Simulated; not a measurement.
# The Cl-GaAs-Cl chair bilayer (AA) between two gates

How do the bands of the Cl-GaAs-Cl chair bilayer (AA) follow a displacement field between two gates?

Main program and level: unnamed code; plane-wave DFT, PBEsol-D3(BJ), built-in PAW.

## 1. Set-up

The cell holds 8 atoms: 4 Cl, 2 As and 2 Ga. Cell: a = 3.977 Å, b = 3.977 Å, c = 58.207 Å, α = 90.0°, β = 90.0°, γ = 120.0°. Regions: layer 1: Cl-GaAs-Cl chair, 4 atoms (2 Cl, 1 As and 1 Ga); layer 2: Cl-GaAs-Cl chair, 4 atoms (2 Cl, 1 As and 1 Ga). Vacuum lies along c.

## 2. Relaxation

The starting cell is a guess, so the in-plane lattice and the atoms are relaxed first, with the slab cut off from its images along the normal.

Input file input.yaml:

```yaml
crystal:
  lattice:
    - [3.9765, 0.0, 0.0]
    - [-1.98825, 3.4437500181, 0.0]
    - [0.0, 0.0, 58.2066666687]
  atoms:
    - { symbol: Cl, position: [0.6666666667, 0.3333333333, 0.3831176268] }
    - { symbol: As, position: [0.6666666667, 0.3333333333, 0.4210857863] }
    - { symbol: Ga, position: [0.3333333333, 0.6666666667, 0.4348871836] }
    - { symbol: Cl, position: [0.3333333333, 0.6666666667, 0.4733707479] }
    - { symbol: Cl, position: [0.6666666667, 0.3333333333, 0.5266292521] }
    - { symbol: As, position: [0.6666666667, 0.3333333333, 0.5645974115] }
    - { symbol: Ga, position: [0.3333333333, 0.6666666667, 0.5783988088] }
    - { symbol: Cl, position: [0.3333333333, 0.6666666667, 0.6168823732] }
  periodic: [true, true, false]
kpoints:
  mp_grid: { grid: [12, 12, 1] }
hamiltonian:
  xc: pbesol
  dispersion: d3bj
scf:
  occupations: { method: fermi_dirac, width: 0.05 }
  convergence: { dr2_threshold: 1.0e-09 }
relax:
  f_tol: 0.004
  max_steps: 90
  cell: {}
output:
  write_potential: true
  write_density: true
  volumetric_format: npy
```

On the command line:

```console
$ dft run input.yaml --threads 4 --pin off --max-ram 12288MiB --backend cpu --events-out ev --progress --plain --runs-dir out
```

Numbers of over 12 decimals in the logs are rounded to 6 here.

Output:

```text
Warning: relax.cell: scf.convergence.dr2_threshold = 1e-9 eV is looser than the 1.43555769471e-10 eV advised for a relaxation that steers and ends on the stress (1e-10 eV for each atom of the cell: 8, times the square of relax.cell.stress_2d_tol = 0.05 N/m over 23.6 Å (the atoms' height at the walk's start and 5 Å past either face), 2.118e-2 GPa, over a crystal's default 0.05). What an SCF threshold leaves in a stress goes as its square root, and in the free energy as the threshold itself, and one threshold admits the most on a small cell: [figures from the program's tests cut] Set scf.convergence.dr2_threshold to 1.43555769471e-10 eV or tighter. [rest of the remark cut]
Engine: dft, aarch64-unknown-linux-gnu
Pseudopotentials: kind: paw
Pseudopotential: Cl, paw, valence charge 7, recommended cutoff 420 eV (normal), Cl.paw
Pseudopotential: As, paw, valence charge 15, recommended cutoff 420 eV (normal), As.paw
Pseudopotential: Ga, paw, valence charge 13, recommended cutoff 420 eV (normal), Ga.paw
Functional definition: PBEsol
  exchange = pbesol_x
  correlation = pbesol_c
Crystal: 8 atoms, lattice volume = 797.086 Å³
Basis set: ecut = 420 eV, 15723 PW (Γ), exchange–correlation on 54×54×800 points (8 copies of the dense FFT grid, shifted against one another)
Bands: 51, of which v1, the nominal top of the filled ones, is band 42 counted from 1 (41 counted from 0)
Symmetry: 6 space group operations
Space group: P3m1 (ITA 156), of the structure as read, at distance tolerance 9.3e-5 Å
k-points: 19 of 144 (time reversal used)
Non-local potential: Cl, projectors of the file, l = 0: 2, l = 1: 2, l = 2: 2
Non-local potential: As, projectors of the file, l = 0: 2, l = 1: 2, l = 2: 3, l = 3: 1
Non-local potential: Ga, projectors of the file, l = 0: 2, l = 1: 2, l = 2: 3, l = 3: 1
PAW form: soft (Blöchl's): semilocal exchange-correlation on the pseudo side does not see the compensation charge
PAW frozen core: Cl, regenerated for the run's functional, and the local potential with it (the file was generated under x = pbe(κ = 0.804, μ = 0.219515), c = pbe(β = 0.066725))
PAW frozen core: As, regenerated for the run's functional, and the local potential with it (the file was generated under x = pbe(κ = 0.804, μ = 0.219515), c = pbe(β = 0.066725))
PAW frozen core: Ga, regenerated for the run's functional, and the local potential with it (the file was generated under x = pbe(κ = 0.804, μ = 0.219515), c = pbe(β = 0.066725))
PAW one-centre angular grid: Cl, 110 points (default); XC on 64 Gauss nodes
PAW one-centre angular grid: As, 590 points (default); XC on 64 Gauss nodes
PAW one-centre angular grid: Ga, 590 points (default); XC on 64 Gauss nodes
Initial density: superposition of atomic densities (neutral atoms: chi_scale 0, normalization atom), corrected by the library's trained network
Initial wavefunctions: pseudopotential atomic-orbital guess
Functional: x = pbesol(κ = 0.804, μ = 0.123457), c = pbesol(β = 0.046)
SCF iter   1: F=—  HF=-21361.260568 eV  |F-HF|=—  |Δ(HF+E_count)|=         —  Δρ=2.19e-3  dr2=1.17e-1  ethr=1.77e-3  ⟨swp⟩=11.8  Hψ=5156  notcnv=0  defer=10
preconditioner: auto → Resta (q_TF=auto, 1.875 Å⁻¹)  ε∞=1.7  [insulator: Δε(μ)=0.976 eV  Ē_g=12.759 eV  σ=0.050 eV  W_gap=1.00  n_scr=88 (ndim 8)  ℏωp=10.5 eV  f_vac=0.717  D(μ)=0.00/eV (n_scr^D=0)  ε∞_Penn≈1.7  vacuum switching on, ρ_ref=1.2e-2 e/Å³]
SCF iter   2: F=—  HF=-21361.234646 eV  |F-HF|=—  |Δ(HF+E_count)|=   2.59e-2  Δρ=1.17e-3  dr2=3.22e-2  ethr=1.40e-4  ⟨swp⟩=4.1  Hψ=2150  notcnv=0  defer=46
preconditioner: auto → LDOS  [insulator: Δε(μ)=0.244 eV  Ē_g=12.739 eV  σ=0.050 eV  W_gap=0.82  n_scr=88 (ndim 8)  ℏωp=10.5 eV  f_vac=0.716  D(μ)=0.08/eV (n_scr^D=2)  ε∞_Penn≈1.7  β→1.0]
SCF iter   3: F=—  HF=-21361.231472 eV  |F-HF|=—  |Δ(HF+E_count)|=   3.17e-3  Δρ=6.18e-4  dr2=1.80e-2  ethr=3.84e-5  ⟨swp⟩=3.5  Hψ=1895  notcnv=0  defer=49
SCF iter   4: F=—  HF=-21361.229812 eV  |F-HF|=—  |Δ(HF+E_count)|=   1.66e-3  Δρ=3.32e-4  dr2=4.01e-3  ethr=2.14e-5  ⟨swp⟩=1.7  Hψ=1034  notcnv=0  defer=50
SCF iter   5: F=—  HF=-21361.229158 eV  |F-HF|=—  |Δ(HF+E_count)|=   6.54e-4  Δρ=9.09e-5  dr2=2.11e-4  ethr=4.78e-6  ⟨swp⟩=2.6  Hψ=1301  notcnv=0  defer=50
SCF iter   6: F=—  HF=-21361.229129 eV  |F-HF|=—  |Δ(HF+E_count)|=   2.91e-5  Δρ=2.76e-5  dr2=1.45e-5  ethr=2.51e-7  ⟨swp⟩=3.1  Hψ=1593  notcnv=0  defer=50
SCF iter   7: F=—  HF=-21361.229125 eV  |F-HF|=—  |Δ(HF+E_count)|=   3.71e-6  Δρ=1.29e-5  dr2=3.67e-6  ethr=1.72e-8  ⟨swp⟩=2.9  Hψ=1795  notcnv=0  defer=50
SCF iter   8: F=—  HF=-21361.229088 eV  |F-HF|=—  |Δ(HF+E_count)|=   3.70e-5  Δρ=5.19e-6  dr2=5.05e-7  ethr=4.37e-9  ⟨swp⟩=2.8  Hψ=1484  notcnv=0  defer=50
SCF iter   9: F=—  HF=-21361.229088 eV  |F-HF|=—  |Δ(HF+E_count)|=   6.64e-8  Δρ=1.58e-6  dr2=3.08e-8  ethr=6.02e-10  ⟨swp⟩=2.6  Hψ=1482  notcnv=0  defer=50
SCF iter  10: F=—  HF=-21361.229088 eV  |F-HF|=—  |Δ(HF+E_count)|=   2.19e-8  Δρ=6.91e-7  dr2=9.25e-9  ethr=3.67e-11  ⟨swp⟩=2.8  Hψ=1757  notcnv=0  defer=50
SCF iter  11: F=—  HF=-21361.229088 eV  |F-HF|=—  |Δ(HF+E_count)|=   2.41e-9  Δρ=2.71e-7  dr2=1.12e-9  ethr=1.10e-11  ⟨swp⟩=2.7  Hψ=1519  notcnv=0  defer=50
SCF iter  12: F=-21361.229088 eV  HF=-21361.229088 eV  |F-HF|=6.04e-10  |Δ(HF+E_count)|=   1.58e-9  Δρ=8.81e-8  dr2=1.09e-10  ethr=1.19e-12  ⟨swp⟩=9.8  Hψ=6516  notcnv=0
SCF 1 converged in 12 iterations: F = -21361.229088 eV  dr2 = 1.09e-10
  greatest PAW one-centre occupation: 0.999 electrons in one spin orbital (limit 2), on the As atom at site 1 (counted from 0), in its partial waves of l = 2
relax step   1: F+E_penalty+E_count = -21361.22908812 eV  Δ(F+E_penalty+E_count) = +0.000e0 eV  max|allowed force component| = 1.409e0 eV/Å  Δτ_max = 0.0000 Å  P = +1.999 N/m  Ω = 797.086 Å³  fix = [c, alpha, beta]  reactions: c +0.000 N/m  (12 SCF iters, accepted)
Crystal: 8 atoms, lattice volume = 822.567 Å³
Basis set: ecut = 420 eV, 16095 PW (Γ), exchange–correlation on 54×54×800 points (8 copies of the dense FFT grid, shifted against one another)
Initial density: handed on by an earlier stage of this run
Initial wavefunctions: those handed on with the density
iter 1 solved again at ethr=2.46e-4 eV; its pass at ethr=3.10e-3 eV (dr2=2.07e-1 eV) is discarded
SCF iter   1: F=—  HF=-21361.495631 eV  |F-HF|=—  |Δ(HF+E_count)|=         —  Δρ=5.88e-3  dr2=2.11e-1  ethr=2.46e-4  ⟨swp⟩=4.2  Hψ=6045  notcnv=0
preconditioner: auto → LDOS  [insulator: Δε(μ)=0.529 eV  Ē_g=12.939 eV  σ=0.050 eV  W_gap=0.75  n_scr=88 (ndim 8)  ℏωp=10.4 eV  f_vac=0.724  D(μ)=0.24/eV (n_scr^D=4)  ε∞_Penn≈1.6  β→1.0]
[...]
relax step   4: F+E_penalty+E_count = -21361.49954030 eV  Δ(F+E_penalty+E_count) = -7.506e-3 eV  max|allowed force component| = 6.445e-2 eV/Å  Δτ_max = 0.1963 Å  P = -0.009 N/m  Ω = 828.192 Å³  energy of the carried Pulay correction = -8.074e-4 eV  fix = [c, alpha, beta]  reactions: c -0.000 N/m  (11 SCF iters, accepted)
[...]
relax step   5: F+E_penalty+E_count = -21361.50247625 eV  Δ(F+E_penalty+E_count) = -2.936e-3 eV  max|allowed force component| = 2.771e-2 eV/Å  Δτ_max = 0.0887 Å  P = +0.003 N/m  Ω = 828.879 Å³  energy of the carried Pulay correction = -8.249e-4 eV  fix = [c, alpha, beta]  reactions: c +0.000 N/m  (11 SCF iters, accepted)
[...]
relax step   6: F+E_penalty+E_count = -21361.50311556 eV  Δ(F+E_penalty+E_count) = -6.393e-4 eV  max|allowed force component| = 8.832e-3 eV/Å  Δτ_max = 0.0244 Å  P = -0.003 N/m  Ω = 829.056 Å³  energy of the carried Pulay correction = -8.294e-4 eV  fix = [c, alpha, beta]  reactions: c -0.000 N/m  (9 SCF iters, accepted)
[...]
relax step   7: F+E_penalty+E_count = -21361.50314306 eV  Δ(F+E_penalty+E_count) = -2.750e-5 eV  max|allowed force component| = 8.216e-4 eV/Å  Δτ_max = 0.0043 Å  P = +0.000 N/m  Ω = 829.105 Å³  energy of the carried Pulay correction = -8.307e-4 eV  fix = [c, alpha, beta]  reactions: c +0.000 N/m  (8 SCF iters, accepted)
Basis set: ecut = 420 eV, 16191 PW (Γ), exchange–correlation on 60×60×800 points (8 copies of the dense FFT grid, shifted against one another)
Initial wavefunctions: pseudopotential atomic-orbital guess (no wavefunctions were taken with the density)
iter 1 solved again at ethr=4.23e-7 eV; its pass at ethr=3.10e-3 eV (dr2=3.55e-4 eV) is discarded
SCF iter   1: F=—  HF=-21361.495378 eV  |F-HF|=—  |Δ(HF+E_count)|=         —  Δρ=1.66e-4  dr2=5.62e-6  ethr=4.23e-7  ⟨swp⟩=5.3  Hψ=9272  notcnv=0
preconditioner: auto → LDOS  [insulator: Δε(μ)=0.181 eV  Ē_g=12.939 eV  σ=0.050 eV  W_gap=0.67  n_scr=88 (ndim 8)  ℏωp=10.3 eV  f_vac=0.732  D(μ)=0.12/eV (n_scr^D=2)  ε∞_Penn≈1.6  β→1.0]
SCF iter   2: F=—  HF=-21361.504090 eV  |F-HF|=—  |Δ(HF+E_count)|=   8.71e-3  Δρ=1.24e-5  dr2=2.02e-6  ethr=6.70e-9  ⟨swp⟩=3.8  Hψ=2679  notcnv=0  defer=6
SCF iter   3: F=—  HF=-21361.504055 eV  |F-HF|=—  |Δ(HF+E_count)|=   3.57e-5  Δρ=1.12e-5  dr2=2.56e-6  ethr=2.40e-9  ⟨swp⟩=2.9  Hψ=2072  notcnv=0  defer=6
SCF iter   4: F=—  HF=-21361.504087 eV  |F-HF|=—  |Δ(HF+E_count)|=   3.23e-5  Δρ=4.52e-6  dr2=4.51e-7  ethr=2.40e-9  ⟨swp⟩=2.3  Hψ=1527  notcnv=0  defer=6
SCF iter   5: F=—  HF=-21361.504088 eV  |F-HF|=—  |Δ(HF+E_count)|=   1.26e-6  Δρ=1.29e-6  dr2=6.10e-8  ethr=5.37e-10  ⟨swp⟩=2.4  Hψ=1715  notcnv=0  defer=7
SCF iter   6: F=—  HF=-21361.504090 eV  |F-HF|=—  |Δ(HF+E_count)|=   1.46e-6  Δρ=5.89e-7  dr2=7.21e-9  ethr=7.27e-11  ⟨swp⟩=3.0  Hψ=1885  notcnv=0  defer=7
SCF iter   7: F=-21361.504090 eV  HF=-21361.504090 eV  |F-HF|=2.72e-8  |Δ(HF+E_count)|=   3.19e-7  Δρ=1.91e-7  dr2=6.53e-10  ethr=1.19e-12  ⟨swp⟩=18.1  Hψ=8120  notcnv=0
SCF 8 converged in 7 iterations: F = -21361.504090 eV  dr2 = 6.53e-10
relax step   8: F+E_penalty+E_count = -21361.50409017 eV  Δ(F+E_penalty+E_count) = -9.471e-4 eV  max|allowed force component| = 5.445e-4 eV/Å  Δτ_max = 0.0000 Å  P = +0.007 N/m  Ω = 829.105 Å³  fix = [c, alpha, beta]  reactions: c +0.000 N/m  stress off target by 6.70e-3 N/m on what of the cell is left free  SCF on the basis re-selected at this cell (its energy is not comparable with the rows above)  (7 SCF iters)
basis re-selected at this cell: Δ(F+E_penalty+E_count) = -9.471e-4 eV, ΔP = +0.007 N/m vs the last step (what re-selecting the basis moved, of the pressure what is left beyond the Pulay correction that the steps carried, after the strain that the cell walked since its last selection, with what the two solves' SCF thresholds leave and, on support functions, any second-order correction that the steps lacked; it is no measure of the basis error at this ecutwfc). The dense FFT grid was sized anew with the basis: this SCF ran on 30×30×400 points, the steps before it on 27×27×400, so part of this shift can come from that change (see relax.cell in the input reference). [rest of the remark cut]
WARN: The output density's exchange-correlation potential varies sharply where the density is thin. Do not read a vacuum level from v_tot or v_xc, or from such a field of the output density. On a cell that repeats whose density bears no net charge and no dipole along the vacuum's axis use v_es (v_loc + v_h of the components); under efield.dipole_correction with no amplitude use v_es + v_field, which holds any externa [...]
SCF converged after 7 iterations
Free energy (F): -21361.504090 eV
Harris-Foulkes:  -21361.504090 eV  (|F-HF|=2.72e-8)
Internal energy: -21361.502940 eV  (E = F + TS)
E sigma→0 (E₀):  -21361.503515 eV
Entropy (-TS):   -0.001150 eV (-0.144 meV/atom)
Fermi energy:    -5.853322 eV
--- Per-component energies (eV) ---
  E_band       = -1796.467578
  E_kinetic    = 1078.254323
  E_local      = -451710.981611  (includes V_loc(G=0)·N_el)
  E_nonlocal   = -365.815106
  E_hartree    = 225155.056913
  E_xc         = -714.664933
  E_vxc        = -755.220870  (∫ρ·V_xc dr)
  E_paw        = -10054.032334  (= ΣΔE_a)
  E_vpaw       = -352.825581  (= ΣTr[D̂ρ^β])
  E_aug_tail   = 0.000141  (compensation charges beyond the density's cutoff)
  E_ewald      = 215247.977424
  E_disp       = -1.270298  (pairwise vdW)
  E_core_change = 3.972541  (= ΣΔE_core)
  E_smearing   = -0.001150  (= −TS)
  E_closure    = -0.000000  (closes the sum)
  Σ components = -21361.504090   (vs F -21361.504090, Δ=0.00e0)
--- Forces (eV/Å), atoms counted from 1 ---
  atom   1  Cl    -0.00000000    -0.00000000     0.00051989
  atom   2  As     0.00000000     0.00000000     0.00054489
  atom   3  Ga    -0.00000000    -0.00000000     0.00007237
  atom   4  Cl     0.00000000    -0.00000000     0.00054138
  atom   5  Cl     0.00000000    -0.00000000    -0.00025134
  atom   6  As    -0.00000000     0.00000000    -0.00053315
  atom   7  Ga     0.00000000    -0.00000000    -0.00037600
  atom   8  Cl    -0.00000000    -0.00000000    -0.00051483
  max |Σ_I F_I| component: 3.20e-6 eV/Å
--- 2D stress c σ (N/m, compression-positive) ---
        0.006701      -0.000000       0.000000
       -0.000000       0.006701       0.000000
        0.000000       0.000000       0.000000
  P = ½ c Tr σ = 0.0067 N/m
--- Band table (eV; the first three rows and the last of 19) ---
  k-point 0: bands = [... 38 lower, -6.8374, -6.8374, -5.9796, -5.9796, -5.7994, -4.9474, -4.8300, -3.8384, ... 5 higher]
  k-point 1: bands = [... 38 lower, -7.3695, -6.9170, -6.5164, -6.0578, -5.1651, -4.7588, -4.2940, -3.7889, ... 5 higher]
  k-point 2: bands = [... 38 lower, -7.5678, -7.1181, -7.1007, -6.2378, -4.6663, -4.3997, -3.7278, -3.5405, ... 5 higher]
  k-point 18: bands = [... 38 lower, -8.2363, -8.0214, -7.9302, -7.4298, -3.9386, -3.0608, -2.0454, -1.1438, ... 5 higher]
  the weakly bound empty levels are not read free of the cell's end (no_gap_told)
--- Relaxed structure (7 steps of the walk, 7 accepted, 1 SCFs on fresh bases) ---
  F+E_penalty+E_count = -21361.50409017 eV   max|allowed force component| = 5.445e-4 eV/Å   (the final SCF, on the basis selected at the relaxed cell)
  cell:  # Å, volume = 829.1054 Å³
    - [4.055582, 0.0, 0]
    - [-2.027791, 3.512237, 0]
    - [0, 0, 58.2066666687]
  atoms:
    - { symbol: Cl, position: [0.666667, 0.333333, 0.391031] }
    - { symbol: As, position: [0.666667, 0.333333, 0.428335] }
    - { symbol: Ga, position: [0.333333, 0.666667, 0.440862] }
    - { symbol: Cl, position: [0.333333, 0.666667, 0.477607] }
    - { symbol: Cl, position: [0.666667, 0.333333, 0.521849] }
    - { symbol: As, position: [0.666667, 0.333333, 0.559134] }
    - { symbol: Ga, position: [0.333333, 0.666667, 0.571713] }
    - { symbol: Cl, position: [0.333333, 0.666667, 0.608438] }
```

It took 3.5 min on 4 threads of Arm Neoverse V1, shared host; peak memory 1.6 GiB; 14 min of CPU time.

Step by step:

```
step  energy less that of the first step (eV)  largest force component (eV/Å)  volume (Å³)
   1                                   0.0000                          1.4085       797.09
   2                                  -0.2178                          0.4675       822.57
   3                                  -0.2629                          0.1090       826.76
   4                                  -0.2705                          0.0645       828.19
   5                                  -0.2734                          0.0277       828.88
   6                                  -0.2740                          0.0088       829.06
   7                                  -0.2741                          0.0008       829.11
  8*                                  -0.2750                          0.0005       829.11
```

Relaxation steps marked * repeat the geometry before them on a plane-wave basis chosen anew for their cell, so energy and pressure can jump there.

The run keeps the 6 symmetry operations that it works with, so distortions that break them were not tested.

```
cell as run  before  after  change
      a (Å)   3.977  4.056  +2.0 %
      b (Å)   3.977  4.056  +2.0 %
```

The atoms that moved most (Å, along periodic axes as changes of fractional coordinates times the final cell, across vacuum about the mean position):

```
atom     dx     dy      dz  length
 Cl8  0.000  0.000  -0.491   0.491
 Cl1  0.000  0.000   0.461   0.461
 As2  0.000  0.000   0.422   0.422
 Ga7  0.000  0.000  -0.389   0.389
 Ga3  0.000  0.000   0.348   0.348
 As6  0.000  0.000  -0.318   0.318
 Cl5  0.000  0.000  -0.278   0.278
 Cl4  0.000  0.000   0.247   0.247
```

Numbers from this step:

- energy at zero smearing: -21361.5035 eV

The lattice constant a goes from 3.977 to 4.056 Å.

[end of part 1 of 3]

[Logs are printed without paths, hosts, clocks, repeated set-up lines and the standing remarks that a program may print on its own settings, such as how far it seeks lower states.]

[Hosts, paths, dates, database ids (printed as entryN), source tags and the programs' standing remarks are cut or masked in the printed files.]

[Maps of the electrostatic potential energy from the program leave out the sawtooth potential of an applied field or a dipole correction, so their vacuum need not be flat; planar profiles and work functions include it.]
